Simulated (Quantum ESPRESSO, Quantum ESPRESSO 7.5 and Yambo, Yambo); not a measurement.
# Quasiparticle gap of SrCl2 (1T monolayer) in Yambo

Aim: the G0W0 gap of SrCl2 (1T monolayer) on PBE, step by step.

Main program and level: Quantum ESPRESSO 7.5 and Yambo 5.3.0; PBE and many-body steps on it, plane waves.

### 1. The structure

The cell holds 3 atoms: 1 Sr and 2 Cl. Its edges and angles: a = 4.451 Å, b = 4.451 Å, c = 16.000 Å, α = 90.0°, β = 90.0°, γ = 120.0°. Vacuum lies along c.

The structure was relaxed with PBE. The runs that relaxed it are not among those shown.

### 2. Ground state

This step: Quantum ESPRESSO 7.5; DFT, PBE, plane waves, norm-conserving pseudopotentials.

The ground-state density comes first.

Input file pw.in:

```
&control
  calculation = 'scf'
  prefix = 'x'
  outdir = 'o'
  pseudo_dir = 'pseudo'
/
&system
  ibrav = 0
  nat = 3
  ntyp = 2
  ecutwfc = 56.0
  nbnd = 17
  force_symmorphic = .true.
/
&electrons
  conv_thr = 1e-10
  electron_maxstep = 80
  mixing_beta = 0.5
/
ATOMIC_SPECIES
  Sr 87.62 Sr.upf
  Cl 35.45 Cl.upf
CELL_PARAMETERS angstrom
  4.4508881911 0.0000000002 0.0000000000
  -2.2254440957 3.8545822428 0.0000000000
  0.0000000000 0.0000000000 16.0000000000
ATOMIC_POSITIONS crystal
  Sr 0.0000000000 0.0000000000 0.5000000000
  Cl 0.3333333333 0.6666666667 0.5871160027
  Cl 0.6666666667 0.3333333333 0.4128839973
K_POINTS automatic
  9 9 1 0 0 0
```

On the command line:

```console
> OMP_NUM_THREADS=1 mpirun -n 4 pw.x -nk 4 -in pw.in > pw.out
```

The log of the run:

```text
Program PWSCF v.7.5 starts

     This program is part of the open-source Quantum ESPRESSO suite
     for quantum simulation of materials; please cite
         "P. Giannozzi et al., J. Phys.:Condens. Matter 21 395502 (2009);
         "P. Giannozzi et al., J. Phys.:Condens. Matter 29 465901 (2017);
         "P. Giannozzi et al., J. Chem. Phys. 152 154105 (2020);
     in publications or presentations arising from this work. More details at
     Message from routine setup:
     using ibrav=0 with symmetry is DISCOURAGED, use correct ibrav instead

     G-vector sticks info

     bravais-lattice index     =            0
     lattice parameter (alat)  =       8.4110  a.u.
     unit-cell volume          =    1852.4248 (a.u.)^3
     number of atoms/cell      =            3
     number of atomic types    =            2
     number of electrons       =        24.00
     number of Kohn-Sham states=           17
     kinetic-energy cutoff     =      56.0000  Ry
     charge density cutoff     =     224.0000  Ry
     scf convergence threshold =      1.0E-10
     mixing beta               =       0.5000
     number of iterations used =            8  plain     mixing
     Exchange-correlation= PBE
                           (   1   4   3   4   0   0   0)

     celldm(1)=   8.410960  celldm(2)=   0.000000  celldm(3)=   0.000000
     celldm(4)=   0.000000  celldm(5)=   0.000000  celldm(6)=   0.000000

     crystal axes: (cart. coord. in units of alat)
               a(1) = (   1.000000   0.000000   0.000000 )
               a(2) = (  -0.500000   0.866025   0.000000 )
               a(3) = (   0.000000   0.000000   3.594788 )

     reciprocal axes: (cart. coord. in units 2 pi/alat)
               b(1) = (  1.000000  0.577350 -0.000000 )
               b(2) = ( -0.000000  1.154701  0.000000 )
               b(3) = (  0.000000 -0.000000  0.278181 )
     Pseudo is Norm-conserving + core correction, Zval = 10.0
     Generated using ONCVPSP code by D. R. Hamann
     Using radial grid of 1834 points,  6 beta functions with:
     Pseudo is Norm-conserving + core correction, Zval =  7.0
     Generated using ONCVPSP code by D. R. Hamann
     Using radial grid of 1028 points,  6 beta functions with:
     Sr               10.00    87.62000     Sr( 1.00)
     Cl                7.00    35.45000     Cl( 1.00)

     12 Sym. Ops., with inversion, found

   Cartesian axes

     site n.     atom                  positions (alat units)
         1        Sr     tau(   1) = (   0.0000000   0.0000000   1.7973941  )
         2        Cl     tau(   2) = (  -0.0000000   0.5773503   2.1105576  )
         3        Cl     tau(   3) = (   0.5000000   0.2886751   1.4842305  )

     number of k points=    12
                       cart. coord. in units 2pi/alat
        k(    1) = (   0.0000000   0.0000000   0.0000000), wk =   0.0246914
        k(    2) = (  -0.0000000   0.1283001   0.0000000), wk =   0.1481481
        k(    3) = (  -0.0000000   0.2566001   0.0000000), wk =   0.1481481
        k(    4) = (  -0.0000000   0.3849002   0.0000000), wk =   0.1481481
        k(    5) = (  -0.0000000   0.5132002   0.0000000), wk =   0.1481481
        k(    6) = (   0.1111111   0.1924501   0.0000000), wk =   0.1481481
        k(    7) = (   0.1111111   0.3207501   0.0000000), wk =   0.2962963
        k(    8) = (   0.1111111   0.4490502   0.0000000), wk =   0.2962963
        k(    9) = (   0.1111111   0.5773503   0.0000000), wk =   0.1481481
        k(   10) = (   0.2222222   0.3849002   0.0000000), wk =   0.1481481
        k(   11) = (   0.2222222   0.5132002   0.0000000), wk =   0.2962963
        k(   12) = (   0.3333333   0.5773503   0.0000000), wk =   0.0493827

     Dense  grid:   104635 G-vectors     FFT dimensions: (  45,  45, 150)

     Initial potential from superposition of free atoms

     starting charge      23.9916, renormalised to      24.0000
     Starting wfcs are   13 randomized atomic wfcs +    4 random wfcs

     per-process dynamical memory:    81.5 Mb

     Self-consistent Calculation

     iteration #  1     ecut=    56.00 Ry     beta= 0.50

     Threshold (ethr) on eigenvalues was too large:
     Diagonalizing with lowered threshold

     total energy              =    -134.57929881 Ry
     estimated scf accuracy    <       0.10951868 Ry

     iteration #  2     ecut=    56.00 Ry     beta= 0.50

     total energy              =    -134.60121305 Ry
     estimated scf accuracy    <       0.00601023 Ry

     iteration #  3     ecut=    56.00 Ry     beta= 0.50

     total energy              =    -134.60243823 Ry
     estimated scf accuracy    <       0.00142129 Ry

     iteration #  4     ecut=    56.00 Ry     beta= 0.50

     total energy              =    -134.60259232 Ry
     estimated scf accuracy    <       0.00005870 Ry

     iteration #  5     ecut=    56.00 Ry     beta= 0.50

     total energy              =    -134.60260374 Ry
     estimated scf accuracy    <       0.00000349 Ry

     iteration #  6     ecut=    56.00 Ry     beta= 0.50

     total energy              =    -134.60260529 Ry
     estimated scf accuracy    <       0.00000232 Ry

     iteration #  7     ecut=    56.00 Ry     beta= 0.50

     total energy              =    -134.60260549 Ry
     estimated scf accuracy    <       0.00000018 Ry

     iteration #  8     ecut=    56.00 Ry     beta= 0.50

     total energy              =    -134.60260557 Ry
     estimated scf accuracy    <       0.00000002 Ry

     iteration #  9     ecut=    56.00 Ry     beta= 0.50

     total energy              =    -134.60260557 Ry
     estimated scf accuracy    <          3.3E-09 Ry

     iteration # 10     ecut=    56.00 Ry     beta= 0.50

     End of self-consistent calculation

          k = 0.0000 0.0000 0.0000 ( 13039 PWs)   bands (ev):

   -37.0135 -19.2479 -18.9769 -18.9769 -17.0944 -16.5907  -5.8389  -5.6412
    -5.6412  -4.8323  -4.8323  -4.7522   1.1098   2.2509   2.2509   2.4660
     3.0434

          k =-0.0000 0.1283 0.0000 ( 13073 PWs)   bands (ev):

   -37.0126 -19.2309 -19.0332 -18.9813 -17.0240 -16.6212  -5.8144  -5.6672
    -5.6133  -4.9440  -4.8693  -4.7093   1.3473   2.1046   2.3898   2.5125
     3.0632

          k =-0.0000 0.2566 0.0000 ( 13069 PWs)   bands (ev):

   -37.0103 -19.2034 -19.1425 -18.9924 -16.8777 -16.6827  -5.8168  -5.6850
    -5.5396  -5.1289  -4.9635  -4.6620   1.7071   2.1590   2.6443   2.7667
     3.0490

          k =-0.0000 0.3849 0.0000 ( 13080 PWs)   bands (ev):

     [... further k-points ...]

     highest occupied, lowest unoccupied level (ev):    -4.6620    1.1098

!    total energy              =    -134.60260557 Ry
     estimated scf accuracy    <          4.8E-11 Ry

     The total energy is the sum of the following terms:
     one-electron contribution =    -357.71086318 Ry
     hartree contribution      =     181.22958359 Ry
     xc contribution           =     -34.80449916 Ry
     ewald contribution        =      76.68317318 Ry

     convergence has been achieved in  10 iterations

     XML data file, charge density, pseudopotentials, collected wavefunctions

=------------------------------------------------------------------------------=
   JOB DONE.
=------------------------------------------------------------------------------=
```

It took 18 s on 4 MPI ranks of Arm Neoverse V1, shared host; peak memory 0.54 GiB.

This step gave:

| Item | Value |
| --- | --- |
| total energy | -1831.3617 eV |
| gap | 5.772 eV |
| k of the valence top | 0, 0.2222, 0 |
| k of the conduction bottom | 0, 0, 0 |
| least direct gap | 5.862 eV |

The gap is indirect, with the least direct gap 0.09 eV higher.

### 3. Bands along the symmetry lines

The cheap functional maps the bands first; the places of the edges decide which points the dearer methods must see.

Input file pw.in:

```
&control
  calculation = 'bands'
  prefix = 'x'
  outdir = 'o'
  pseudo_dir = 'pseudo'
/
&system
  ibrav = 0
  nat = 3
  ntyp = 2
  ecutwfc = 56.0
  nbnd = 18
  force_symmorphic = .true.
/
&electrons
  conv_thr = 1e-9
  electron_maxstep = 80
  diago_full_acc = .true.
  diago_thr_init = 5e-6
/
ATOMIC_SPECIES
  Sr 87.62 Sr.upf
  Cl 35.45 Cl.upf
CELL_PARAMETERS angstrom
  4.4508881911 0.0000000002 0.0000000000
  -2.2254440957 3.8545822428 0.0000000000
  0.0000000000 0.0000000000 16.0000000000
ATOMIC_POSITIONS crystal
  Sr 0.0000000000 0.0000000000 0.5000000000
  Cl 0.3333333333 0.6666666667 0.5871160027
  Cl 0.6666666667 0.3333333333 0.4128839973
K_POINTS crystal
  25
  0.00000000 0.00000000 0.00000000 1
  0.06250000 0.00000000 0.00000000 1
  0.12500000 0.00000000 0.00000000 1
  0.18750000 0.00000000 0.00000000 1
  0.25000000 0.00000000 0.00000000 1
  0.31250000 0.00000000 0.00000000 1
  0.37500000 0.00000000 0.00000000 1
  0.43750000 0.00000000 0.00000000 1
  0.50000000 0.00000000 0.00000000 1
  0.47916667 0.04166667 0.00000000 1
  0.45833333 0.08333333 0.00000000 1
  0.43750000 0.12500000 0.00000000 1
  0.41666666 0.16666666 0.00000000 1
  0.39583333 0.20833333 0.00000000 1
  0.37500000 0.25000000 0.00000000 1
  0.35416666 0.29166666 0.00000000 1
  0.33333333 0.33333333 0.00000000 1
  0.29166666 0.29166666 0.00000000 1
  0.25000000 0.25000000 0.00000000 1
  0.20833333 0.20833333 0.00000000 1
  0.16666666 0.16666666 0.00000000 1
  0.12500000 0.12500000 0.00000000 1
  0.08333333 0.08333333 0.00000000 1
  0.04166667 0.04166667 0.00000000 1
  0.00000000 0.00000000 0.00000000 1
```

The log of the run:

```text
[banner, memory and clock lines left out]
Program PWSCF v.7.5 starts

     Atomic positions and unit cell read from directory:
     o/x.save/

     Message from routine setup:
     using ibrav=0 with symmetry is DISCOURAGED, use correct ibrav instead

     G-vector sticks info

     bravais-lattice index     =            0
     lattice parameter (alat)  =       8.4110  a.u.
     unit-cell volume          =    1852.4248 (a.u.)^3
     number of atoms/cell      =            3
     number of atomic types    =            2
     number of electrons       =        24.00
     number of Kohn-Sham states=           18
     kinetic-energy cutoff     =      56.0000  Ry
     charge density cutoff     =     224.0000  Ry
     Exchange-correlation= PBE
                           (   1   4   3   4   0   0   0)

     celldm(1)=   8.410960  celldm(2)=   0.000000  celldm(3)=   0.000000
     celldm(4)=   0.000000  celldm(5)=   0.000000  celldm(6)=   0.000000

     crystal axes: (cart. coord. in units of alat)
               a(1) = (   1.000000   0.000000   0.000000 )
               a(2) = (  -0.500000   0.866025   0.000000 )
               a(3) = (   0.000000   0.000000   3.594788 )

     reciprocal axes: (cart. coord. in units 2 pi/alat)
               b(1) = (  1.000000  0.577350 -0.000000 )
               b(2) = ( -0.000000  1.154701  0.000000 )
               b(3) = (  0.000000 -0.000000  0.278181 )
     Pseudo is Norm-conserving + core correction, Zval = 10.0
     Generated using ONCVPSP code by D. R. Hamann
     Using radial grid of 1834 points,  6 beta functions with:
     Pseudo is Norm-conserving + core correction, Zval =  7.0
     Generated using ONCVPSP code by D. R. Hamann
     Using radial grid of 1028 points,  6 beta functions with:
     Sr               10.00    87.62000     Sr( 1.00)
     Cl                7.00    35.45000     Cl( 1.00)

     12 Sym. Ops., with inversion, found

   Cartesian axes

     site n.     atom                  positions (alat units)
         1        Sr     tau(   1) = (   0.0000000   0.0000000   1.7973941  )
         2        Cl     tau(   2) = (  -0.0000000   0.5773503   2.1105576  )
         3        Cl     tau(   3) = (   0.5000000   0.2886751   1.4842305  )

     number of k points=    25
                       cart. coord. in units 2pi/alat
        k(    1) = (   0.0000000   0.0000000   0.0000000), wk =   0.0800000
        k(    2) = (   0.0625000   0.0360844   0.0000000), wk =   0.0800000
        k(    3) = (   0.1250000   0.0721688   0.0000000), wk =   0.0800000
[...]
[... 13 further rows ...]
        k(   24) = (   0.0416667   0.0721688   0.0000000), wk =   0.0800000
        k(   25) = (   0.0000000   0.0000000   0.0000000), wk =   0.0800000

     Dense  grid:   104635 G-vectors     FFT dimensions: (  45,  45, 150)

     The potential is recalculated from file :
     o/x.save/charge-density

     Starting wfcs are   13 randomized atomic wfcs +    5 random wfcs

     Band Structure Calculation

     End of band structure calculation

          k = 0.0000 0.0000 0.0000 ( 13039 PWs)   bands (ev):

   -37.0135 -19.2479 -18.9769 -18.9769 -17.0945 -16.5908  -5.8390  -5.6412
    -5.6412  -4.8323  -4.8323  -4.7522   1.1098   2.2509   2.2509   2.4660
     3.0433   3.3824

          k = 0.0625 0.0361 0.0000 ( 13063 PWs)   bands (ev):

   -37.0132 -19.2423 -18.9958 -18.9783 -17.0709 -16.6008  -5.8301  -5.6509
[...]
3.0537   3.3955

          k = 0.1250 0.0722 0.0000 ( 13071 PWs)   bands (ev):

[...]
3.0633   3.4605

[...]
k = 0.0417 0.0722 0.0000 ( 13052 PWs)   bands (ev):

[...]
3.0564   3.4005

          k = 0.0000 0.0000 0.0000 ( 13039 PWs)   bands (ev):

   -37.0135 -19.2479 -18.9769 -18.9769 -17.0945 -16.5908  -5.8390  -5.6412
    -5.6412  -4.8323  -4.8323  -4.7522   1.1098   2.2509   2.2509   2.4660
     3.0433   3.3822

     XML data file, pseudopotentials, collected wavefunctions
```

It took 16 s on 4 MPI ranks; peak memory 0.41 GiB; 62 s of CPU time.

This step gave:

| Quantity | Value |
| --- | --- |
| gap | 5.768 eV |
| k of the valence top | 0.125, 0.125, 0 |
| k of the conduction bottom | 0, 0, 0 |
| least direct gap | 5.862 eV |

The gap is 5.768 eV, −0.004 eV from the run before at this level.

The electronic bands at the labelled points (eV, zero at the top of the highest filled band):

| point | band 9 | band 10 | band 11 | band 12 | band 13 | band 14 | band 15 | band 16 |
| --- | --- | --- | --- | --- | --- | --- | --- | --- |
| Γ | -0.98 | -0.17 | -0.17 | -0.09 | 5.77 | 6.91 | 6.91 | 7.12 |
| halfway | -0.86 | -0.49 | -0.33 | -0.01 | 6.36 | 6.95 | 7.36 | 7.54 |
| M | -0.68 | -0.53 | -0.33 | -0.23 | 6.19 | 7.50 | 8.30 | 8.38 |
| halfway | -0.73 | -0.56 | -0.31 | -0.26 | 6.50 | 7.36 | 7.68 | 8.71 |
| K | -0.99 | -0.39 | -0.34 | -0.34 | 6.97 | 7.25 | 7.25 | 8.84 |
| halfway | -0.86 | -0.50 | -0.40 | -0.01 | 6.65 | 6.83 | 7.37 | 7.55 |
| Γ | -0.98 | -0.17 | -0.17 | -0.09 | 5.77 | 6.91 | 6.91 | 7.12 |

### 4. Empty states on the mesh, 6×6×1 mesh, 89 bands

The sums over transitions need many empty states on a uniform mesh; this step solves for them.

Input file pw.in:

```
&control
  calculation = 'nscf'
  prefix = 'x'
  outdir = 'o'
  pseudo_dir = 'pseudo'
/
&system
  ibrav = 0
  nat = 3
  ntyp = 2
  ecutwfc = 56.0
  nbnd = 89
  force_symmorphic = .true.
/
&electrons
  conv_thr = 1e-9
  electron_maxstep = 80
  diago_full_acc = .true.
  diago_thr_init = 5e-6
/
ATOMIC_SPECIES
  Sr 87.62 Sr.upf
  Cl 35.45 Cl.upf
CELL_PARAMETERS angstrom
  4.4508881911 0.0000000002 0.0000000000
  -2.2254440957 3.8545822428 0.0000000000
  0.0000000000 0.0000000000 16.0000000000
ATOMIC_POSITIONS crystal
  Sr 0.0000000000 0.0000000000 0.5000000000
  Cl 0.3333333333 0.6666666667 0.5871160027
  Cl 0.6666666667 0.3333333333 0.4128839973
K_POINTS automatic
  6 6 1 0 0 0
```

The log of the run:

```text
[banner, memory and clock lines left out]
Program PWSCF v.7.5 starts

     Atomic positions and unit cell read from directory:
     o/x.save/

     Message from routine setup:
     using ibrav=0 with symmetry is DISCOURAGED, use correct ibrav instead

     G-vector sticks info

     bravais-lattice index     =            0
     lattice parameter (alat)  =       8.4110  a.u.
     unit-cell volume          =    1852.4248 (a.u.)^3
     number of atoms/cell      =            3
     number of atomic types    =            2
     number of electrons       =        24.00
     number of Kohn-Sham states=           89
     kinetic-energy cutoff     =      56.0000  Ry
     charge density cutoff     =     224.0000  Ry
     Exchange-correlation= PBE
                           (   1   4   3   4   0   0   0)

     celldm(1)=   8.410960  celldm(2)=   0.000000  celldm(3)=   0.000000
     celldm(4)=   0.000000  celldm(5)=   0.000000  celldm(6)=   0.000000

     crystal axes: (cart. coord. in units of alat)
               a(1) = (   1.000000   0.000000   0.000000 )
               a(2) = (  -0.500000   0.866025   0.000000 )
               a(3) = (   0.000000   0.000000   3.594788 )

     reciprocal axes: (cart. coord. in units 2 pi/alat)
               b(1) = (  1.000000  0.577350 -0.000000 )
               b(2) = ( -0.000000  1.154701  0.000000 )
               b(3) = (  0.000000 -0.000000  0.278181 )
     Pseudo is Norm-conserving + core correction, Zval = 10.0
     Generated using ONCVPSP code by D. R. Hamann
     Using radial grid of 1834 points,  6 beta functions with:
     Pseudo is Norm-conserving + core correction, Zval =  7.0
     Generated using ONCVPSP code by D. R. Hamann
     Using radial grid of 1028 points,  6 beta functions with:
     Sr               10.00    87.62000     Sr( 1.00)
     Cl                7.00    35.45000     Cl( 1.00)

     12 Sym. Ops., with inversion, found

   Cartesian axes

     site n.     atom                  positions (alat units)
         1        Sr     tau(   1) = (   0.0000000   0.0000000   1.7973941  )
         2        Cl     tau(   2) = (  -0.0000000   0.5773503   2.1105576  )
         3        Cl     tau(   3) = (   0.5000000   0.2886751   1.4842305  )

     number of k points=     7
                       cart. coord. in units 2pi/alat
        k(    1) = (   0.0000000   0.0000000   0.0000000), wk =   0.0555556
        k(    2) = (  -0.0000000   0.1924501   0.0000000), wk =   0.3333333
        k(    3) = (  -0.0000000   0.3849002   0.0000000), wk =   0.3333333
        k(    4) = (   0.0000000  -0.5773503   0.0000000), wk =   0.1666667
        k(    5) = (   0.1666667   0.2886751   0.0000000), wk =   0.3333333
        k(    6) = (   0.1666667   0.4811252   0.0000000), wk =   0.6666667
        k(    7) = (   0.3333333   0.5773503   0.0000000), wk =   0.1111111

     Dense  grid:   104635 G-vectors     FFT dimensions: (  45,  45, 150)

     The potential is recalculated from file :
     o/x.save/charge-density

     Starting wfcs are   13 randomized atomic wfcs +   76 random wfcs

     Band Structure Calculation

     End of band structure calculation

          k = 0.0000 0.0000 0.0000 ( 13039 PWs)   bands (ev):

   -37.0135 -19.2479 -18.9769 -18.9769 -17.0945 -16.5908  -5.8390  -5.6412
    -5.6412  -4.8323  -4.8323  -4.7522   1.1098   2.2509   2.2509   2.4660
     3.0433   3.3822   3.7452   4.1701   4.1701   4.7907   5.8864   6.7745
[...]
23.0507

          k =-0.0000 0.1925 0.0000 ( 13079 PWs)   bands (ev):

[...]
23.1661

          k =-0.0000 0.3849 0.0000 ( 13080 PWs)   bands (ev):

[...]
20.2670  20.2988  20.7133  21.0216  21.0235  21.4478  21.7431  21.8021
    22.0400  22.1728  22.2531  22.3321  22.4227  22.7370  23.3623  23.7813
    23.8929

          k = 0.0000-0.5774 0.0000 ( 13072 PWs)   bands (ev):

     [... further k-points ...]

     highest occupied, lowest unoccupied level (ev):    -4.6681    1.1098

     XML data file, pseudopotentials, collected wavefunctions
```

Wall time 32 s (4 MPI ranks); peak memory 0.72 GiB.

This step gave:

* gap: 5.778 eV
* k of the valence top: 0.1667, 0.1667, 0
* k of the conduction bottom: 0, 0, 0
* least direct gap: 5.862 eV
* k points computed: 7
* lowest point of the top converged band, above the valence top: 27.72 eV

On this mesh the gap is 5.778 eV.

(Part 1 of 2 ends here.)

[Paths, hosts, dates, memory and timing lines, banners, echoed tables and standing remarks are left out of the program output.]

[Logs are printed without paths, hosts, clocks, repeated set-up lines and the standing remarks that a program may print on its own settings, such as how far it seeks lower states.]

[Runs of the session that timed out or met a known fault of the program may be left out.]

[Hosts, paths, dates, database ids (printed as entryN), source tags and the programs' standing remarks are cut or masked in the printed files.]
